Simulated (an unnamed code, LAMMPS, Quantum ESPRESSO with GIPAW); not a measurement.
# Ge5Ca3K6O16: from melt to NMR spectrum, part 2 of 3

LAMMPS, the unnamed code and Quantum ESPRESSO with GIPAW; PBE.

So far: A classical quench; DFT relaxation.

## Step 3: Field gradients

Nuclei with spin above ½ feel the field gradient, which sets the width and offset of their lines. It is a ground-state property, so one SCF run gives it.

This step: DFT, PBE, plane waves, PAW, scalar-relativistic, field gradients; PAW set soft_1, on the relaxed atoms.

input.yaml reads:

```yaml
crystal:
  lattice:
    - [7.73087225, -0.46371866, 0.19454215]
    - [-0.46371866, 7.75113581, 0.41393785]
    - [0.19454215, 0.41393785, 8.29466759]
  atoms:
    - { symbol: Ge, position: [0.73269015, 0.87290574, 0.52690391] }
    - { symbol: Ge, position: [0.02983678, 0.08785022, 0.74075813] }
[... 22 atom lines left out ...]
    - { symbol: O, position: [0.71882708, 0.89984349, 0.31217194] }
    - { symbol: O, position: [0.87623484, 0.06887607, 0.57688025] }
    - { symbol: O, position: [0.3401881, 0.22464427, 0.11371187] }
    - { symbol: O, position: [0.93363246, 0.23555221, 0.84949802] }
    - { symbol: O, position: [0.30373998, 0.58042047, 0.15150122] }
    - { symbol: O, position: [0.18964235, 0.81748674, 0.35983131] }
  symmetry: { detect: false }
kpoints:
  mp_grid: { grid: [2, 2, 2] }
scf:
  occupations: { method: fixed }
hamiltonian:
  xc: pbe
  pseudopotentials: { kind: paw, frozen_core: stored, paw: { folder: soft_1 } }
output:
  forces: true
  stress: true
  efg:
    quadrupole_moments_barn: { Ge: -0.196, Ca: -0.0408, K: 0.0603, O: -0.02558 }
  write_density: true
  write_potential: true
  elf: true
  volumetric_format: npy
```

The run is started by

```
$ dft run input.yaml --threads 4 --pin off --max-ram 14336MiB --backend cpu --events-out ev --progress --plain --runs-dir out
```

The log of the run:

```text
[... set-up, SCF cycles and energies left out ...]
--- PAW observables at the nuclei: V_zz in 10²¹ V/m², potentials from the cell's mean, atoms counted from 1 ---
  atom   1  Ge V_zz =    +8.157974   η = 0.0458   by run symmetry: not_imposed   C_q = -38.6627 MHz
            electrostatic potential = -4318.804067 V   contact ρ = none
  atom   2  Ge V_zz =    -8.836317   η = 0.7220   by run symmetry: not_imposed   C_q = +41.8776 MHz
            electrostatic potential = -4318.414342 V   contact ρ = none
  atom   3  Ge V_zz =    -6.584339   η = 0.6679   by run symmetry: not_imposed   C_q = +31.2049 MHz
            electrostatic potential = -4318.801941 V   contact ρ = none
  atom   4  Ge V_zz =    +6.132891   η = 0.4225   by run symmetry: not_imposed   C_q = -29.0654 MHz
            electrostatic potential = -4318.275048 V   contact ρ = none
  atom   5  Ge V_zz =   +11.239813   η = 0.7328   by run symmetry: not_imposed   C_q = -53.2684 MHz
            electrostatic potential = -4318.743015 V   contact ρ = none
  atom   6  Ca V_zz =    +1.983646   η = 0.8663   by run symmetry: not_imposed   C_q = -1.9569 MHz
            electrostatic potential = -2213.721011 V   contact ρ = none
  atom   7  Ca V_zz =    +2.284592   η = 0.5921   by run symmetry: not_imposed   C_q = -2.2538 MHz
            electrostatic potential = -2213.957757 V   contact ρ = none
  atom   8  Ca V_zz =    -4.839077   η = 0.6848   by run symmetry: not_imposed   C_q = +4.7739 MHz
            electrostatic potential = -2213.570242 V   contact ρ = none
  atom   9  K  V_zz =    +4.713571   η = 0.6536   by run symmetry: not_imposed   C_q = +6.8726 MHz
            electrostatic potential = -2065.541659 V   contact ρ = none
  atom  10  K  V_zz =    +4.132006   η = 0.1767   by run symmetry: not_imposed   C_q = +6.0247 MHz
            electrostatic potential = -2065.140744 V   contact ρ = none
  atom  11  K  V_zz =    +4.103239   η = 0.3745   by run symmetry: not_imposed   C_q = +5.9827 MHz
            electrostatic potential = -2066.147572 V   contact ρ = none
  atom  12  K  V_zz =    +4.233846   η = 0.8592   by run symmetry: not_imposed   C_q = +6.1731 MHz
            electrostatic potential = -2065.557160 V   contact ρ = none
  atom  13  K  V_zz =    +3.463909   η = 0.8106   by run symmetry: not_imposed   C_q = +5.0505 MHz
            electrostatic potential = -2065.255011 V   contact ρ = none
  atom  14  K  V_zz =    -1.664766   η = 0.9786   by run symmetry: not_imposed   C_q = -2.4273 MHz
            electrostatic potential = -2065.715478 V   contact ρ = none
  atom  15  O  V_zz =   +10.261635   η = 0.1534   by run symmetry: not_imposed   C_q = -6.3470 MHz
            electrostatic potential = -621.493462 V   contact ρ = none
  atom  16  O  V_zz =   +10.422519   η = 0.1841   by run symmetry: not_imposed   C_q = -6.4466 MHz
            electrostatic potential = -621.768746 V   contact ρ = none
  atom  17  O  V_zz =   +11.700412   η = 0.3321   by run symmetry: not_imposed   C_q = -7.2370 MHz
            electrostatic potential = -621.025651 V   contact ρ = none
  atom  18  O  V_zz =   +10.052855   η = 0.2252   by run symmetry: not_imposed   C_q = -6.2179 MHz
            electrostatic potential = -621.687445 V   contact ρ = none
  atom  19  O  V_zz =    -6.913590   η = 0.9587   by run symmetry: not_imposed   C_q = +4.2762 MHz
            electrostatic potential = -621.718538 V   contact ρ = none
  atom  20  O  V_zz =   +10.440125   η = 0.2274   by run symmetry: not_imposed   C_q = -6.4574 MHz
            electrostatic potential = -621.718068 V   contact ρ = none
  atom  21  O  V_zz =   +10.481509   η = 0.2639   by run symmetry: not_imposed   C_q = -6.4830 MHz
            electrostatic potential = -621.645865 V   contact ρ = none
  atom  22  O  V_zz =   +10.561855   η = 0.2186   by run symmetry: not_imposed   C_q = -6.5327 MHz
            electrostatic potential = -621.212446 V   contact ρ = none
  atom  23  O  V_zz =    +8.968346   η = 0.8979   by run symmetry: not_imposed   C_q = -5.5471 MHz
            electrostatic potential = -620.761077 V   contact ρ = none
  atom  24  O  V_zz =   +11.191994   η = 0.8391   by run symmetry: not_imposed   C_q = -6.9225 MHz
            electrostatic potential = -620.522416 V   contact ρ = none
  atom  25  O  V_zz =   +10.242786   η = 0.1761   by run symmetry: not_imposed   C_q = -6.3354 MHz
            electrostatic potential = -621.341928 V   contact ρ = none
  atom  26  O  V_zz =   +10.617405   η = 0.6898   by run symmetry: not_imposed   C_q = -6.5671 MHz
            electrostatic potential = -620.348945 V   contact ρ = none
  atom  27  O  V_zz =   +10.986640   η = 0.3416   by run symmetry: not_imposed   C_q = -6.7955 MHz
            electrostatic potential = -622.161719 V   contact ρ = none
  atom  28  O  V_zz =   +10.255753   η = 0.1930   by run symmetry: not_imposed   C_q = -6.3434 MHz
            electrostatic potential = -621.271575 V   contact ρ = none
  atom  29  O  V_zz =   +12.628117   η = 0.1300   by run symmetry: not_imposed   C_q = -7.8108 MHz
            electrostatic potential = -621.329633 V   contact ρ = none
  atom  30  O  V_zz =   +10.254837   η = 0.1446   by run symmetry: not_imposed   C_q = -6.3428 MHz
            electrostatic potential = -621.773751 V   contact ρ = none
--- Band table (eV; the first three rows and the last of 8) ---
[...]
```

Run time: 18 s. Hardware: 4 threads of Arm Neoverse V2, shared host; peak memory 1.9 GiB.

The largest coupling is 53.3 MHz, on Ge5 (Ge[5]).

## Step 4: Ground state in pw.x

gipaw.x reads the ground state of pw.x, so the SCF is repeated there with files that carry the core reconstruction and a tight threshold. One k-point at (¼, ¼, ¼) stands for the zone, which converges faster than Γ at the same cost.

A patched development version of Quantum ESPRESSO. The PAW files were made with ld1.x from the pslibrary 1.0.0 recipes, with GIPAW reconstruction switched on.

scf.in reads:

```
&control
  calculation = 'scf'
  prefix = 'x'
  outdir = './tmp/'
  pseudo_dir = './'
/
&system
  ibrav = 0
  nat = 30
  ntyp = 4
  ecutwfc = 50
  ecutrho = 330
  nbnd = 125
  nosym = .true.
/
&electrons
  conv_thr = 1.0d-09
  mixing_beta = 0.7
  electron_maxstep = 100
/
ATOMIC_SPECIES
  Ge 72.630 Ge.pbe-dn-kjpaw_psl.1.0.0-gipaw.UPF
  Ca 40.078 Ca.pbe-spn-kjpaw_psl.1.0.0-gipaw.UPF
  K 39.098 K.pbe-spn-kjpaw_psl.1.0.0-gipaw.UPF
  O 15.999 O.pbe-n-kjpaw_psl.1.0.0-gipaw.UPF
CELL_PARAMETERS angstrom
  7.73087225 -0.46371866 0.19454215
  -0.46371866 7.75113581 0.41393785
  0.19454215 0.41393785 8.29466759
ATOMIC_POSITIONS crystal
  Ge 0.73269015 0.87290574 0.52690391
  Ge 0.02983678 0.08785022 0.74075813
  Ge 0.16416886 0.59256877 0.33003250
  Ge 0.37511091 0.37962563 0.65902116
  Ge 0.42227538 0.42413154 1.00420082
  Ca 0.24426344 0.77165706 0.63618532
  Ca 0.68652727 0.59407020 0.30579686
  Ca 0.78097965 0.37855494 0.64174858
  K 0.30367383 0.91706191 0.03184853
  K 0.69627125 0.17911647 0.07505889
  K 0.44108863 0.09951277 0.39046915
  K 0.04727579 0.13496917 0.28891021
  K 0.70023984 0.79916315 0.88609462
  K 1.00563796 0.53255230 0.97482782
  O 0.95298561 0.48443653 0.30173677
  O 0.52958209 0.88140303 0.62972062
  O 0.21541479 0.50467166 0.53387037
  O 0.54028710 0.39723945 0.49584410
  O 0.52779542 0.31306596 0.81603290
  O 0.63412597 0.51293772 0.05828776
  O 0.81561637 0.67757207 0.59348596
  O 0.05546311 0.87913262 0.83223106
  O 0.31270641 0.52471551 0.82470801
  O 0.24071958 0.16621233 0.64446233
  O 0.71882708 0.89984349 0.31217194
  O 0.87623484 0.06887607 0.57688025
  O 0.34018810 0.22464427 0.11371187
  O 0.93363246 0.23555221 0.84949802
  O 0.30373998 0.58042047 0.15150122
  O 0.18964235 0.81748674 0.35983131
K_POINTS crystal
  1
  0.25 0.25 0.25 1
```

The run is started by

```
$ mpirun -np 4 pw.x -in scf.in > scf.out
```

The log of the run:

```text
bravais-lattice index     =            0
     lattice parameter (alat)  =      14.6401  a.u.
     unit-cell volume          =    3330.7443 (a.u.)^3
     number of atoms/cell      =           30
     number of atomic types    =            4
     number of electrons       =       250.00
     number of Kohn-Sham states=          125
     kinetic-energy cutoff     =      50.0000  Ry
     charge density cutoff     =     330.0000  Ry
     scf convergence threshold =      1.0E-09
     mixing beta               =       0.7000
     number of iterations used =            8  plain     mixing
     Exchange-correlation= SLA-PW-PBX-PBC
                           (   1   4   3   4   0   0   0)
[...]
Ge               14.00    72.63000     Ge( 1.00)
     Ca               10.00    40.07800     Ca( 1.00)
     K                 9.00    39.09800     K ( 1.00)
     O                 6.00    15.99900     O ( 1.00)

     No symmetry found
[...]
number of k points=     1
[...]
Dense  grid:   337277 G-vectors     FFT dimensions: (  90,  90,  96)

     Smooth grid:   159049 G-vectors     FFT dimensions: (  72,  72,  72)

     Check: negative core charge=   -0.000003

     Initial potential from superposition of free atoms

     starting charge     249.8686, renormalised to     250.0000
     Starting wfcs are  181 randomized atomic wfcs

     Self-consistent Calculation

     iteration #  1     ecut=    50.00 Ry     beta= 0.70
     Davidson diagonalization with overlap
     ethr =  1.00E-02,  avg # of iterations =  1.0

     total energy              =   -3318.87081014 Ry
     estimated scf accuracy    <       9.67687780 Ry

     iteration #  2     ecut=    50.00 Ry     beta= 0.70
     Davidson diagonalization with overlap
     ethr =  3.87E-03,  avg # of iterations =  6.0

     total energy              =   -3322.67117329 Ry
     estimated scf accuracy    <      14.26312858 Ry

     iteration #  3     ecut=    50.00 Ry     beta= 0.70
     Davidson diagonalization with overlap
     ethr =  3.87E-03,  avg # of iterations =  2.0

     total energy              =   -3321.55030632 Ry
     estimated scf accuracy    <       3.53424445 Ry

     iteration #  4     ecut=    50.00 Ry     beta= 0.70
     Davidson diagonalization with overlap
     ethr =  1.41E-03,  avg # of iterations =  6.0

     total energy              =   -3324.99334515 Ry
     estimated scf accuracy    <       5.20292833 Ry

     iteration #  5     ecut=    50.00 Ry     beta= 0.70
     Davidson diagonalization with overlap
     ethr =  1.41E-03,  avg # of iterations =  1.0

     total energy              =   -3324.03579158 Ry
     estimated scf accuracy    <       2.83347120 Ry

     iteration #  6     ecut=    50.00 Ry     beta= 0.70
     Davidson diagonalization with overlap
     ethr =  1.13E-03,  avg # of iterations =  4.0

     total energy              =   -3324.79500470 Ry
     estimated scf accuracy    <       0.06660257 Ry

[...]
total energy              =   -3324.83249216 Ry
[...]
iteration # 28     ecut=    50.00 Ry     beta= 0.70
     Davidson diagonalization with overlap
     ethr =  5.14E-13,  avg # of iterations =  5.0

     total energy              =   -3324.83249216 Ry
     estimated scf accuracy    <          1.7E-09 Ry

     iteration # 29     ecut=    50.00 Ry     beta= 0.70
     Davidson diagonalization with overlap
     ethr =  5.14E-13,  avg # of iterations =  6.0

     total energy              =   -3324.83249216 Ry
     estimated scf accuracy    <          1.8E-09 Ry

     iteration # 30     ecut=    50.00 Ry     beta= 0.70
     Davidson diagonalization with overlap
     ethr =  5.14E-13,  avg # of iterations =  4.0

     End of self-consistent calculation
     [one-electron energies left out]

!    total energy              =   -3324.83249216 Ry
     total all-electron energy =    -34707.911308 Ry
     estimated scf accuracy    <          5.6E-10 Ry

     The total energy is the sum of the following terms:
     one-electron contribution =   -1374.97789829 Ry
     hartree contribution      =     832.65319810 Ry
     xc contribution           =    -421.23426493 Ry
     ewald contribution        =   -1111.50419911 Ry
     one-center paw contrib.   =   -1249.76932793 Ry

     convergence has been achieved in  30 iterations
[...]
JOB DONE.
```

Hardware: 4 MPI ranks.

## Step 5: GIPAW: job nmr

Linear response to a magnetic field of long wavelength gives the induced current, and from it the shielding tensor of every atom at once.

nmr.in reads:

```
&inputgipaw
  job = 'nmr'
  prefix = 'x'
  tmp_dir = './tmp/'
  restart_mode = 'from_scratch'
  verbosity = 'low'
  q_gipaw = 0.01
  spline_ps = .true.
  conv_threshold = 1.0d-12
  use_nmr_macroscopic_shape = .false.
  pawproj(1) = .true.
  pawproj(2) = .true.
  pawproj(3) = .true.
  pawproj(4) = .true.
/
```

The run is started by

```
$ mpirun -np 4 gipaw.x -in nmr.in > nmr.out
```

The log of the run:

```text
[banner, memory and clock lines left out]
[a note of our patched build left out]

     Parallelizing q-star over 1 images

     IMPORTANT: XC functional enforced from input :
     Exchange-correlation= PBE
                           (   1   4   3   4   0   0   0)
     Any further DFT definition will be discarded
     Please, verify this is what you really want

     Check: negative core charge=   -0.000003
[...]
projs nearly linearly dependent: l=0  n1,n2= 1, 2  s=  0.99170024
[...]
projs nearly linearly dependent: l=0  n1,n2= 1, 2  s=  0.99585241
[...]
alpha_pv=     76.9204 eV

     spline_ps is .false., expect some extrapolation errors

     q-space interpolation up to    60.00 Rydberg

     GIPAW job: nmr
     NMR macroscopic correction: no
[...]
Computing the magnetic susceptibility     isolve=0    ethr=  0.1000E-11
     Starting from scratch
     k-point #    1 of     1      pool #  1

     End of magnetic susceptibility calculation

     f-sum rule (1st term):
          -209.3576          0.3054          0.3862
             0.2988       -209.4570          0.2554
             0.3770          0.2515       -209.5134

     f-sum rule (2nd term):
            -3.9939          0.0044          0.0006
             0.0045         -3.9954          0.0120
             0.0011          0.0127         -3.9966

     f-sum rule (should be  -213.5443):
          -213.3515          0.3099          0.3868
             0.3033       -213.4524          0.2673
             0.3782          0.2642       -213.5100

[... susceptibilities left out ...]
     Contributions to the NMR chemical shifts: -------------------------------

     Macroscopic shape contribution in ppm:                    0.00
             0.0000          0.0000          0.0000
             0.0000          0.0000          0.0000
             0.0000          0.0000          0.0000

     Core contribution in ppm:

     Atom  1  Ge  pos: (  0.692127  0.857645  0.629176)  core sigma:        2451.73
     Atom  2  Ge  pos: (  0.043117  0.125688  0.798547)  core sigma:        2451.73
     Atom  3  Ge  pos: (  0.136641  0.600676  0.389138)  core sigma:        2451.73
     Atom  4  Ge  pos: (  0.368146  0.392577  0.735294)  core sigma:        2451.73
     Atom  5  Ge  pos: (  0.421215  0.452726  1.108428)  core sigma:        2451.73
     Atom  6  Ca  pos: (  0.213535  0.791419  0.728505)  core sigma:        1265.05
     Atom  7  Ca  pos: (  0.657200  0.569617  0.376387)  core sigma:        1265.05
     Atom  8  Ca  pos: (  0.772789  0.366289  0.726936)  core sigma:        1265.05
     Atom  9  K   pos: (  0.248941  0.901052  0.090724)  core sigma:        1193.41
     Atom 10  K   pos: (  0.685966  0.141542  0.107417)  core sigma:        1193.41
     Atom 11  K   pos: (  0.444007  0.094024  0.434455)  core sigma:        1193.41
     Atom 12  K   pos: (  0.046352  0.147644  0.317725)  core sigma:        1193.41
     Atom 13  K   pos: (  0.673179  0.804999  1.008994)  core sigma:        1193.41
     Atom 14  K   pos: (  0.996120  0.524714  1.097422)  core sigma:        1193.41
     Atom 15  O   pos: (  0.929556  0.443762  0.372873)  core sigma:         271.07
     Atom 16  O   pos: (  0.491521  0.883797  0.734612)  core sigma:         271.07
     Atom 17  O   pos: (  0.198159  0.520558  0.603971)  core sigma:         271.07
     Atom 18  O   pos: (  0.527822  0.391594  0.565675)  core sigma:         271.07
     Atom 19  O   pos: (  0.528435  0.325234  0.903679)  core sigma:         271.07
[...]
Atom 30  O   pos: (  0.149347  0.825776  0.433700)  core sigma:         271.07

     Bare contribution in ppm:

     Atom  1  Ge  pos: (  0.692127  0.857645  0.629176)  bare sigma:          27.07
[...]
Atom  2  Ge  pos: (  0.043117  0.125688  0.798547)  bare sigma:          27.00
[...]
Atom  6  Ca  pos: (  0.213535  0.791419  0.728505)  Total sigma:        1030.86
[...]
Ca      6    anisotropy:    100.98    eta:    0.8506
[...]
Atom  7  Ca  pos: (  0.657200  0.569617  0.376387)  Total sigma:        1010.43
[...]
Ca      7    anisotropy:    -96.92    eta:    0.4818
[...]
Atom  8  Ca  pos: (  0.772789  0.366289  0.726936)  Total sigma:        1047.11
[...]
Ca      8    anisotropy:    123.12    eta:    0.5532
[...]
Atom  9  K   pos: (  0.248941  0.901052  0.090724)  Total sigma:        1137.43
[...]
K       9    anisotropy:    -77.22    eta:    0.5229
[...]
Atom 10  K   pos: (  0.685966  0.141542  0.107417)  Total sigma:        1138.70
[...]
K      10    anisotropy:    -86.90    eta:    0.1947
[...]
Atom 11  K   pos: (  0.444007  0.094024  0.434455)  Total sigma:        1102.06
[...]
K      11    anisotropy:     61.62    eta:    0.7464
[...]
Atom 12  K   pos: (  0.046352  0.147644  0.317725)  Total sigma:        1156.13
[...]
K      12    anisotropy:     74.06    eta:    0.7689
[...]
Atom 13  K   pos: (  0.673179  0.804999  1.008994)  Total sigma:        1123.20
[...]
K      13    anisotropy:    103.22    eta:    0.7794
[...]
Atom 14  K   pos: (  0.996120  0.524714  1.097422)  Total sigma:        1134.64
[...]
K      14    anisotropy:    -39.12    eta:    0.5211
[...]
Atom 15  O   pos: (  0.929556  0.443762  0.372873)  Total sigma:          76.30
[...]
O      15    anisotropy:    107.99    eta:    0.9457
[...]
Atom 16  O   pos: (  0.491521  0.883797  0.734612)  Total sigma:          43.04
[...]
O      16    anisotropy:    129.85    eta:    0.4160
[...]
Atom 17  O   pos: (  0.198159  0.520558  0.603971)  Total sigma:          46.48
[...]
O      17    anisotropy:     81.76    eta:    0.6382
[...]
Atom 18  O   pos: (  0.527822  0.391594  0.565675)  Total sigma:           6.39
[...]
O      18    anisotropy:   -120.42    eta:    0.6798
[...]
Atom 19  O   pos: (  0.528435  0.325234  0.903679)  Total sigma:         -32.87
[...]
O      19    anisotropy:   -197.70    eta:    0.7047
[...]
Atom 20  O   pos: (  0.603550  0.478356  0.105737)  Total sigma:          30.05
[...]
O      20    anisotropy:     66.79    eta:    0.5183
[...]
Atom 21  O   pos: (  0.788243  0.660806  0.692109)  Total sigma:          88.48
[...]
O      21    anisotropy:    142.04    eta:    0.6828
[...]
Atom 22  O   pos: (  0.023623  0.920725  0.939406)  Total sigma:          84.00
[...]
O      22    anisotropy:     67.98    eta:    0.8565
[...]
Atom 23  O   pos: (  0.301349  0.550329  0.918874)  Total sigma:           4.06
[...]
O      23    anisotropy:   -311.72    eta:    0.3444
[...]
Atom 24  O   pos: (  0.246446  0.186322  0.704929)  Total sigma:         116.33
[...]
O      24    anisotropy:    -53.83    eta:    0.8998
[...]
Atom 25  O   pos: (  0.671289  0.873953  0.400361)  Total sigma:          92.44
[...]
O      25    anisotropy:    -80.86    eta:    0.8420
[...]
Atom 26  O   pos: (  0.884750  0.047286  0.643329)  Total sigma:         128.55
[...]
O      26    anisotropy:     29.06    eta:    0.6281
[...]
Atom 27  O   pos: (  0.328880  0.210471  0.142293)  Total sigma:          54.43
[...]
O      27    anisotropy:   -134.46    eta:    0.7161
[...]
Atom 28  O   pos: (  0.938896  0.225177  0.945558)  Total sigma:          83.91
[...]
O      28    anisotropy:    -67.57    eta:    0.7051
[...]
Atom 29  O   pos: (  0.272162  0.570629  0.200847)  Total sigma:          84.58
[...]
O      29    anisotropy:    110.52    eta:    0.7816
[...]
Atom 30  O   pos: (  0.149347  0.825776  0.433700)  Total sigma:          63.00
[...]
O      30    anisotropy:     76.26    eta:    0.7709
[...]
```

This build of gipaw.x prints that it isn't audited and that its numbers are no references by themselves.

The f-sum rule, a check on cutoff and mesh, is missed by at most 0.19 electrons on its diagonal, or 0.006 an atom. Its off-diagonal terms don't vanish on a single k-point.

[end of part 2 of 3]

[Banner, clock, file and message-heading lines were taken out of the pw.x and gipaw.x logs.]

[Logs are printed without paths, hosts, clocks, repeated set-up lines and the standing remarks that a program may print on its own settings, such as how far it seeks lower states.]

[Hosts, paths, dates, database ids (printed as entryN), source tags and the programs' standing remarks are cut or masked in the printed files.]

[Where a shifted k mesh is named, it is that of the shielding runs; field gradients and relaxations by the unnamed code can have run on the unshifted mesh.]

[This study's Quantum ESPRESSO runs used a patched development version (8.0dev).]
